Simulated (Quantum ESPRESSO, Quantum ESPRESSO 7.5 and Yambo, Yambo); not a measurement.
# BN (P6_3/mmc): Bethe-Salpeter spectra with Yambo

Wanted: excitons and ε₂ of BN (P6_3/mmc), with cost.

Method: PBE and many-body steps on it, plane waves, in Quantum ESPRESSO 7.5 and Yambo 5.3.0.

Most raw output is cut from this account.

## (1) The starting structure

The structure is hexagonal, space group P6_3/mmc (No. 194). Conventional cell: a = 2.504 Å, b = 2.504 Å, c = 6.661 Å, α = 90.00°, β = 90.00°, γ = 120.00°. B has 3 N at 1.45 Å nearest. Nearest to N lie 3 B at 1.45 Å. Farther neighbours and most contacts between anions are not listed.

As a file:

```cif
data_structure
_symmetry_space_group_name_H-M 'P 1'
_symmetry_Int_Tables_number 1
_cell_length_a 2.5040
_cell_length_b 2.5040
_cell_length_c 6.6612
_cell_angle_alpha 90.000
_cell_angle_beta 90.000
_cell_angle_gamma 120.000
_cell_volume 36.17
loop_
_atom_site_label
_atom_site_type_symbol
_atom_site_fract_x
_atom_site_fract_y
_atom_site_fract_z
_atom_site_occupancy
B1 B 0.33333 0.66667 0.25000 1
B2 B 0.66667 0.33333 0.75000 1
N3 N 0.33333 0.66667 0.75000 1
N4 N 0.66667 0.33333 0.25000 1
```

The cell and positions come from the Crystallography Open Database and are kept as given unless a step says otherwise.

## (2) Empty states on the mesh, 6×6×2 mesh, 90 bands

This step: Quantum ESPRESSO 7.5; DFT, PBE, plane waves, norm-conserving pseudopotentials.

The sums over transitions need many empty states on a uniform mesh; this step solves for them.

Contents of pw.in:

```
&control
  calculation = 'nscf'
  prefix = 'x'
  outdir = 'o'
  pseudo_dir = 'pseudo'
/
&system
  ibrav = 0
  nat = 4
  ntyp = 2
  ecutwfc = 72.0
  nbnd = 90
  force_symmorphic = .true.
/
&electrons
  conv_thr = 1e-9
  electron_maxstep = 80
  diago_full_acc = .true.
  diago_thr_init = 5e-6
/
ATOMIC_SPECIES
  B 10.81 B.upf
  N 14.007 N.upf
CELL_PARAMETERS angstrom
  2.5039900000 0.0000000000 0.0000000000
  -1.2519950000 2.1685189508 0.0000000000
  0.0000000000 0.0000000000 6.6612000000
ATOMIC_POSITIONS crystal
  B 0.3333333333 0.6666666667 0.2500000000
  B 0.6666666667 0.3333333333 0.7500000000
  N 0.3333333333 0.6666666667 0.7500000000
  N 0.6666666667 0.3333333333 0.2500000000
K_POINTS automatic
  6 6 2 0 0 0
```

The run is started by

```bash
OMP_NUM_THREADS=1 mpirun -n 8 pw.x -nk 4 -in pw.in > pw.out
```

Run time: 3.8 s. Hardware: 8 MPI ranks of Arm Neoverse V2, shared host; peak memory 0.42 GiB.

Numbers from this step:

| Property | Result |
| --- | --- |
| gap | 4.314 eV |
| k of the valence top | 0.3333, 0.3333, -0.5 |
| k of the conduction bottom | 0, -0.5, 0 |
| least direct gap | 4.670 eV |
| k points computed | 14 |
| lowest point of the top converged band, above the valence top | 87.1117 eV |

On this mesh the gap is 4.314 eV.

The density comes from a self-consistent run that is not shown.

## (3) Conversion and set-up

This step: Yambo 5.3.0; conversion and set-up on PBE, plane waves, norm-conserving pseudopotentials.

The states are converted to the many-body program's format and the q mesh is built.

The run is started by

```bash
(cd o/x.save; p2y > p2y.log; mv SAVE ../..); yambo > setup.log
```

## (4) Screening and self-energy, 6×6×2 mesh, 90 bands, screening to 163.3 eV

G0W0 replaces the xc potential by the self-energy, built once from these orbitals. Only a window of levels is corrected, while the sums run over the empty bands that the input names.

This step: G0W0 on PBE, plane waves, norm-conserving pseudopotentials.

Contents of gw1.in:

```
HF_and_locXC
gw0
dyson
ppa
em1d
rim_cut
RandQpts= 1000000
RandGvec= 1 RL
EXXRLvcs= 72 Ry
VXCRLvcs= 288 Ry
Chimod= "HARTREE"
% BndsRnXp
 1 | 90 |
%
NGsBlkXp= 12 Ry
% LongDrXp
 1 | 1 | 1 |
%
% GbndRnge
 1 | 90 |
%
DysSolver= "n"
ExtendOut
PPAPntXp= 27.21138 eV
% QPkrange
 14 | 14 | 7 | 10 |
 7 | 7 | 7 | 10 |
 1 | 1 | 7 | 10 |
%
```

The run is started by

```bash
OMP_NUM_THREADS=1 mpirun -n 8 yambo -F gw1.in -J gw1 -C gw1 > gw1.log
```

This step gave:

```yaml
g0w0_gap_on_the_points_computed: 5.636 eV
starting_gap_on_the_mesh: 4.314 eV
k_of_the_valence_top: 0.3333, 0.3333, -0.5
k_of_the_conduction_bottom: 0, -0.5, 0
least_direct_g0w0_gap_on_the_computed_points: 6.119 eV
```

The gap on the mesh goes from 4.31 eV to 5.64 eV, a correction of +1.32 eV.

The gap opens by 1.322 eV; the next steps shift the empty bands rigidly by 1.450 eV, the correction at the start's least direct gap.

## (5) Empty states on the mesh, 6×6×2 mesh, 16 bands

This step: Quantum ESPRESSO 7.5; DFT, PBE, plane waves, norm-conserving pseudopotentials.

pw.in, as its differences from that of step 2:

```diff
@@ -11,3 +11,3 @@
   ecutwfc = 72.0
-  nbnd = 90
+  nbnd = 16
   force_symmorphic = .true.
```

The run is started by

```bash
OMP_NUM_THREADS=1 mpirun -n 8 pw.x -nk 4 -in pw.in > pw.out
```

The job ended after 1.1 s (8 MPI ranks; peak memory 0.05 GiB; 8.3 s of CPU time).

This step gave:

```
gap                                                           : 4.314 eV
k of the valence top                                          : 0.3333, 0.3333, -0.5
k of the conduction bottom                                    : 0, -0.5, 0
least direct gap                                              : 4.670 eV
k points computed                                             : 14
lowest point of the top converged band, above the valence top : 12.77 eV
```

On this mesh the gap is 4.314 eV.

## (6) Conversion and set-up

This step: Yambo 5.3.0; conversion and set-up on PBE, plane waves, norm-conserving pseudopotentials.

The run is started by

```bash
(cd o/x.save; p2y > p2y.log; mv SAVE ../..); yambo > setup.log
```

## (7) Excitons

Optical absorption needs the electron-hole interaction, solved here in a basis of vertical transitions on the mesh.

This step: Bethe-Salpeter equation on PBE with a scissors shift, plane waves, norm-conserving pseudopotentials.

Contents of bse3.in:

```
optics
bss
bse
em1s
dipoles
rim_cut
RandQpts= 1000000
RandGvec= 1 RL
Chimod= "HARTREE"
BSKmod= "SEX"
BSEmod= "resonant"
BSSmod= "d"
BSENGexx= 20 Ry
BSENGBlk= 4 Ry
% BSEQptR
 1 | 1 |
%
% BSEBands
 5 | 10 |
%
% BEnRange
 0 | 8 | eV
%
% BDmRange
 0.1 | 0.1 | eV
%
BEnSteps= 161
% BLongDir
 1 | 0 | 0 |
%
% BndsRnXs
 1 | 16 |
%
NGsBlkXs= 4 Ry
% LongDrXs
 1 | 1 | 1 |
%
% KfnQP_E
 1.45 | 1.0 | 1.0 |
%
WRbsWF
FFTGvecs= 32 Ry
```

The run is started by

```bash
OMP_NUM_THREADS=1 mpirun -n 8 yambo -F bse3.in -J bse3 -C bse3 > bse3.log
```

This step gave:

* transitions in the window: 576
* direct gap of the transition levels: 6.120 eV
* lowest state: 5.072 eV
* first strong exciton (over a fiftieth of the strongest listed): 5.092 eV
* binding of the lowest state below the direct gap: 1.048 eV
* Coulomb term of one mesh cell: 0.7963 eV

The binding is 1.3 times the screened Coulomb term of one mesh cell (0.80 eV), so it is not shown settled.

The lowest state lies at 5.072 eV, 1.048 eV under the direct gap.

Lines within 3 meV are set at the lowest of them, and the highest group, which the list may cut short, is left out. Exciton lines, with heights relative to the strongest:

| position (eV) | lines merged | strength, relative |
| --- | --- | --- |
| 5.072 | 1 | 0.0 |
| 5.075 | 1 | 0.0 |
| 5.092 | 1 | 33 |
| 5.095 | 1 | 100 |
| 5.451 | 2 | 0.0 |
| 5.480 | 2 | 0.0 |
| 5.490 | 3 | 0.0 |
| 5.770 | 2 | 0.0 |
| 5.774 | 1 | 0.0 |
| 5.818 | 2 | 17 |
| 5.830 | 2 | 0.0 |
| 5.838 | 1 | 0.0 |
| 6.015 | 2 | 96 |
| 6.235 | 2 | 0.0 |

The ε₂ has structure finer than the step of the table below, so its rows give means over 0.25 eV, whole bins alone (the curve runs from 0 to 8 eV). Peaks (eV: height): BSE 5.100: 33.0, 6.000: 24.5; no electron-hole interaction 6.100: 7.67, 7.150: 19.1.

Field along x; broadening 0.1 eV; transition window only. Limits: finite bands, cutoff and mesh; coarse k mesh; exciton not shown settled in the k mesh. Table of ε₂ by photon energy; means over each step:

| photon energy (eV) | BSE | no electron-hole interaction |
| --- | --- | --- |
| 0.25 | 0.0242 | 0.0134 |
| 0.50 | 0.0267 | 0.0145 |
| 0.75 | 0.0295 | 0.0156 |
| 1.00 | 0.0329 | 0.0169 |
| 1.25 | 0.0369 | 0.0183 |
| 1.50 | 0.0418 | 0.0200 |
| 1.75 | 0.0476 | 0.0218 |
| 2.00 | 0.0548 | 0.0240 |
| 2.25 | 0.0638 | 0.0265 |
| 2.50 | 0.0754 | 0.0295 |
| 2.75 | 0.0904 | 0.0330 |
| 3.00 | 0.111 | 0.0371 |
| 3.25 | 0.139 | 0.0422 |
| 3.50 | 0.180 | 0.0485 |
| 3.75 | 0.245 | 0.0564 |
| 4.00 | 0.354 | 0.0665 |
| 4.25 | 0.567 | 0.0799 |
| 4.50 | 1.09 | 0.0982 |
| 4.75 | 3.13 | 0.125 |
| 5.00 | 18.8 | 0.166 |
| 5.25 | 13.0 | 0.237 |
| 5.50 | 3.47 | 0.386 |
| 5.75 | 7.06 | 0.853 |
| 6.00 | 18.2 | 4.09 |
| 6.25 | 5.24 | 5.86 |
| 6.50 | 1.64 | 4.43 |
| 6.75 | 2.27 | 2.25 |
| 7.00 | 3.43 | 8.73 |
| 7.25 | 1.56 | 11.4 |
| 7.50 | 0.641 | 5.17 |
| 7.75 | 0.476 | 5.85 |

## (8) Triplet (no exchange term)

bse4.in, as its differences from bse3.in of step 7:

```diff
@@ -12,3 +12,3 @@
 BSSmod= "d"
-BSENGexx= 20 Ry
+BSENGexx= 1 RL
 BSENGBlk= 4 Ry
```

The run is started by

```bash
OMP_NUM_THREADS=1 mpirun -n 8 yambo -F bse4.in -J bse4,bse3_W -C bse4 > bse4.log
```

The lowest triplet lies at 4.996 eV; without spin-orbit coupling triplets are dark, so no spectrum is read.

## (9) Empty states on the mesh, 6×6×4 mesh, 16 bands

This step: Quantum ESPRESSO 7.5; DFT, PBE, plane waves, norm-conserving pseudopotentials.

pw.in, as its differences from that of step 5:

```diff
@@ -33,2 +33,2 @@
 K_POINTS automatic
-  6 6 2 0 0 0
+  6 6 4 0 0 0
```

The run is started by

```bash
OMP_NUM_THREADS=1 mpirun -n 8 pw.x -nk 4 -in pw.in > pw.out
```

Elapsed: 1.4 s, on 8 MPI ranks; peak memory 0.05 GiB.

Numbers from this step:

* gap: 4.314 eV
* k of the valence top: 0.3333, 0.3333, -0.5
* k of the conduction bottom: 0, -0.5, 0
* least direct gap: 4.670 eV
* k points computed: 24
* lowest point of the top converged band, above the valence top: 12.77 eV

On this mesh the gap is 4.314 eV.

## (10) Conversion and set-up

This step: Yambo 5.3.0; conversion and set-up on PBE, plane waves, norm-conserving pseudopotentials.

The run is started by

```bash
(cd o/x.save; p2y > p2y.log; mv SAVE ../..); yambo > setup.log
```

## (11) k mesh (6×6×4)

This step: Bethe-Salpeter equation on PBE with a scissors shift, plane waves, norm-conserving pseudopotentials.

bse6.in, as its differences from bse4.in of step 8:

```diff
@@ -12,3 +12,3 @@
 BSSmod= "d"
-BSENGexx= 1 RL
+BSENGexx= 20 Ry
 BSENGBlk= 4 Ry
```

The run is started by

```bash
OMP_NUM_THREADS=1 mpirun -n 8 yambo -F bse6.in -J bse6 -C bse6 > bse6.log
```

This step gave:

- transitions in the window: 1152
- direct gap of the transition levels: 6.120 eV
- lowest state: 4.961 eV
- first strong exciton (over a fiftieth of the strongest listed): 4.981 eV
- binding of the lowest state below the direct gap: 1.159 eV
- Coulomb term of one mesh cell: 0.6327 eV

The binding is 1.8 times the screened Coulomb term of one mesh cell (0.63 eV), so it is not shown settled.

The lowest state lies at 4.961 eV, 1.159 eV under the direct gap.

## (12) Triplet (no exchange term)

bse7.in, as its differences from bse6.in of step 11:

```diff
@@ -12,3 +12,3 @@
 BSSmod= "d"
-BSENGexx= 20 Ry
+BSENGexx= 1 RL
 BSENGBlk= 4 Ry
```

The run is started by

```bash
OMP_NUM_THREADS=1 mpirun -n 8 yambo -F bse7.in -J bse7,bse6_W -C bse7 > bse7.log
```

The lowest triplet lies at 4.882 eV; without spin-orbit coupling triplets are dark, so no spectrum is read.

## (13) Empty states on the mesh, 9×9×4 mesh, 16 bands

This step: Quantum ESPRESSO 7.5; DFT, PBE, plane waves, norm-conserving pseudopotentials.

pw.in, as its differences from that of step 9:

```diff
@@ -33,2 +33,2 @@
 K_POINTS automatic
-  6 6 4 0 0 0
+  9 9 4 0 0 0
```

The run is started by

```bash
OMP_NUM_THREADS=1 mpirun -n 8 pw.x -nk 4 -in pw.in > pw.out
```

The job ended after 1.9 s (8 MPI ranks; peak memory 0.05 GiB).

Numbers from this step:

* gap: 4.430 eV
* k of the valence top: 0.3333, 0.3333, -0.5
* k of the conduction bottom: 0.1111, 0.4444, 0
* least direct gap: 4.670 eV
* k points computed: 43
* lowest point of the top converged band, above the valence top: 12.73 eV

On this mesh the gap is 4.430 eV.

## (14) Conversion and set-up

This step: Yambo 5.3.0; conversion and set-up on PBE, plane waves, norm-conserving pseudopotentials.

The run is started by

```bash
(cd o/x.save; p2y > p2y.log; mv SAVE ../..); yambo > setup.log
```

## (15) k mesh (9×9×4)

This step: Bethe-Salpeter equation on PBE with a scissors shift, plane waves, norm-conserving pseudopotentials.

bse9.in, as its differences from bse7.in of step 12:

```diff
@@ -12,3 +12,3 @@
 BSSmod= "d"
-BSENGexx= 1 RL
+BSENGexx= 20 Ry
 BSENGBlk= 4 Ry
```

The run is started by

```bash
OMP_NUM_THREADS=1 mpirun -n 8 yambo -F bse9.in -J bse9 -C bse9 > bse9.log
```

Numbers from this step:

- transitions in the window: 2592
- direct gap of the transition levels: 6.120 eV
- lowest state: 5.144 eV
- first strong exciton (over a fiftieth of the strongest listed): 5.190 eV
- binding of the lowest state below the direct gap: 0.9752 eV
- Coulomb term of one mesh cell: 0.4811 eV

The lowest state lies at 5.144 eV, 0.975 eV under the direct gap.

The ε₂ has structure finer than the step of the table below, so its rows give means over 0.25 eV, whole bins alone (the curve runs from 0 to 8 eV). Peaks (eV: height): BSE 5.200: 41.2, 5.800: 13.7; no electron-hole interaction 7.050: 21.8, 7.800: 8.66.

Field along x; broadening 0.1 eV; transition window only. Limits: finite bands, cutoff and mesh. Table of ε₂ by photon energy; means over each step:

| photon energy (eV) | BSE | no electron-hole interaction |
| --- | --- | --- |
| 0.25 | 0.0250 | 0.0136 |
| 0.50 | 0.0275 | 0.0147 |
| 0.75 | 0.0305 | 0.0158 |
| 1.00 | 0.0341 | 0.0171 |
| 1.25 | 0.0382 | 0.0186 |
| 1.50 | 0.0433 | 0.0202 |
| 1.75 | 0.0494 | 0.0221 |
| 2.00 | 0.0569 | 0.0243 |
| 2.25 | 0.0662 | 0.0268 |
| 2.50 | 0.0782 | 0.0298 |
| 2.75 | 0.0938 | 0.0333 |
| 3.00 | 0.115 | 0.0375 |
| 3.25 | 0.144 | 0.0425 |
| 3.50 | 0.186 | 0.0487 |
| 3.75 | 0.250 | 0.0564 |
| 4.00 | 0.357 | 0.0662 |
| 4.25 | 0.555 | 0.0789 |
| 4.50 | 0.995 | 0.0960 |
| 4.75 | 2.38 | 0.120 |
| 5.00 | 12.0 | 0.155 |
| 5.25 | 27.1 | 0.212 |
| 5.50 | 6.45 | 0.316 |
| 5.75 | 10.4 | 0.570 |
| 6.00 | 9.19 | 1.83 |
| 6.25 | 4.12 | 4.52 |
| 6.50 | 1.36 | 5.74 |
| 6.75 | 1.16 | 5.34 |
| 7.00 | 1.81 | 16.4 |
| 7.25 | 1.18 | 12.3 |
| 7.50 | 0.749 | 4.96 |
| 7.75 | 0.466 | 7.37 |

## (16) Triplet (no exchange term)

bse10.in, as its differences from bse9.in of step 15:

```diff
@@ -12,3 +12,3 @@
 BSSmod= "d"
-BSENGexx= 20 Ry
+BSENGexx= 1 RL
 BSENGBlk= 4 Ry
```

The run is started by

```bash
OMP_NUM_THREADS=1 mpirun -n 8 yambo -F bse10.in -J bse10,bse9_W -C bse10 > bse10.log
```

The lowest triplet lies at 5.049 eV; without spin-orbit coupling triplets are dark, so no spectrum is read.

## (17) Empty states on the mesh, 12×12×4 mesh, 16 bands

This step: Quantum ESPRESSO 7.5; DFT, PBE, plane waves, norm-conserving pseudopotentials.

pw.in, as its differences from that of step 13:

```diff
@@ -33,2 +33,2 @@
 K_POINTS automatic
-  9 9 4 0 0 0
+  12 12 4 0 0 0
```

The run is started by

```bash
OMP_NUM_THREADS=1 mpirun -n 8 pw.x -nk 4 -in pw.in > pw.out
```

Run time: 2.6 s. Hardware: 8 MPI ranks; peak memory 0.34 GiB.

This step gave:

```
gap                                                           : 4.314 eV
k of the valence top                                          : 0.3333, 0.3333, -0.5
k of the conduction bottom                                    : 0, -0.5, 0
least direct gap                                              : 4.670 eV
k points computed                                             : 69
lowest point of the top converged band, above the valence top : 12.62 eV
```

On this mesh the gap is 4.314 eV.

## (18) Conversion and set-up

This step: Yambo 5.3.0; conversion and set-up on PBE, plane waves, norm-conserving pseudopotentials.

The run is started by

```bash
(cd o/x.save; p2y > p2y.log; mv SAVE ../..); yambo > setup.log
```

## (19) k mesh (12×12×4)

This step: Bethe-Salpeter equation on PBE with a scissors shift, plane waves, norm-conserving pseudopotentials.

bse12.in, as its differences from bse10.in of step 16:

```diff
@@ -12,3 +12,3 @@
 BSSmod= "d"
-BSENGexx= 1 RL
+BSENGexx= 20 Ry
 BSENGBlk= 4 Ry
@@ -18,3 +18,3 @@
 % BSEBands
- 5 | 10 |
+ 6 | 10 |
 %
```

The run is started by

```bash
OMP_NUM_THREADS=1 mpirun -n 8 yambo -F bse12.in -J bse12 -C bse12 > bse12.log
```

This step gave:

```
transitions in the window                                      : 3456
direct gap of the transition levels                            : 6.120 eV
lowest state                                                   : 5.172 eV
first strong exciton (over a fiftieth of the strongest listed) : 5.222 eV
binding of the lowest state below the direct gap               : 0.9473 eV
Coulomb term of one mesh cell                                  : 0.3971 eV
```

The lowest state lies at 5.172 eV, 0.947 eV under the direct gap.

The window of bands is narrower than in the first exciton run, so this row is not like for like with it.

The program warns that the window of bands cuts a degenerate level, which breaks the symmetry of states and spectrum.

## (20) Triplet (no exchange term)

bse13.in, as its differences from bse12.in of step 19:

```diff
@@ -12,3 +12,3 @@
 BSSmod= "d"
-BSENGexx= 20 Ry
+BSENGexx= 1 RL
 BSENGBlk= 4 Ry
```

The run is started by

```bash
OMP_NUM_THREADS=1 mpirun -n 8 yambo -F bse13.in -J bse13,bse12_W -C bse13 > bse13.log
```

The lowest triplet lies at 5.075 eV; without spin-orbit coupling triplets are dark, so no spectrum is read.

The program warns that the window of bands cuts a degenerate level, which breaks the symmetry of states and spectrum.

## (21) Empty states on the mesh, 12×12×6 mesh, 16 bands

This step: Quantum ESPRESSO 7.5; DFT, PBE, plane waves, norm-conserving pseudopotentials.

pw.in, as its differences from that of step 17:

```diff
@@ -33,2 +33,2 @@
 K_POINTS automatic
-  12 12 4 0 0 0
+  12 12 6 0 0 0
```

The run is started by

```bash
OMP_NUM_THREADS=1 mpirun -n 8 pw.x -nk 4 -in pw.in > pw.out
```

Wall time 3.4 s (8 MPI ranks); peak memory 0.34 GiB.

Numbers from this step:

```
gap                                                           : 4.314 eV
k of the valence top                                          : 0.3333, 0.3333, -0.5
k of the conduction bottom                                    : 0, -0.5, 0
least direct gap                                              : 4.670 eV
k points computed                                             : 100
lowest point of the top converged band, above the valence top : 12.62 eV
```

On this mesh the gap is 4.314 eV.

## (22) Conversion and set-up

This step: Yambo 5.3.0; conversion and set-up on PBE, plane waves, norm-conserving pseudopotentials.

The run is started by

```bash
(cd o/x.save; p2y > p2y.log; mv SAVE ../..); yambo > setup.log
```

## (23) k mesh (12×12×6)

This step: Bethe-Salpeter equation on PBE with a scissors shift, plane waves, norm-conserving pseudopotentials.

bse15.in, as its differences from bse13.in of step 20:

```diff
@@ -12,3 +12,3 @@
 BSSmod= "d"
-BSENGexx= 1 RL
+BSENGexx= 20 Ry
 BSENGBlk= 4 Ry
@@ -18,3 +18,3 @@
 % BSEBands
- 6 | 10 |
+ 7 | 10 |
 %
```

The run is started by

```bash
OMP_NUM_THREADS=1 mpirun -n 8 yambo -F bse15.in -J bse15 -C bse15 > bse15.log
```

Numbers from this step:

```
transitions in the window                                      : 3456
direct gap of the transition levels                            : 6.120 eV
lowest state                                                   : 5.144 eV
first strong exciton (over a fiftieth of the strongest listed) : 5.193 eV
binding of the lowest state below the direct gap               : 0.9761 eV
Coulomb term of one mesh cell                                  : 0.3469 eV
```

The lowest state lies at 5.144 eV, 0.976 eV under the direct gap.

The window of bands is narrower than in the first exciton run, so this row is not like for like with it.

The program warns that the window of bands cuts a degenerate level, which breaks the symmetry of states and spectrum.

## (24) Triplet (no exchange term)

bse16.in, as its differences from bse15.in of step 23:

```diff
@@ -12,3 +12,3 @@
 BSSmod= "d"
-BSENGexx= 20 Ry
+BSENGexx= 1 RL
 BSENGBlk= 4 Ry
```

The run is started by

```bash
OMP_NUM_THREADS=1 mpirun -n 8 yambo -F bse16.in -J bse16,bse15_W -C bse16 > bse16.log
```

The lowest triplet lies at 5.047 eV; without spin-orbit coupling triplets are dark, so no spectrum is read.

The program warns that the window of bands cuts a degenerate level, which breaks the symmetry of states and spectrum.

(Part 1 of 2 ends here.)

[Paths, hosts, dates, memory and timing lines, banners, echoed tables and standing remarks are left out of the program output.]

[Logs are printed without paths, hosts, clocks, repeated set-up lines and the standing remarks that a program may print on its own settings, such as how far it seeks lower states.]

[Runs of the session that timed out or met a known fault of the program may be left out.]

[Hosts, paths, dates, database ids (printed as entryN), source tags and the programs' standing remarks are cut or masked in the printed files.]
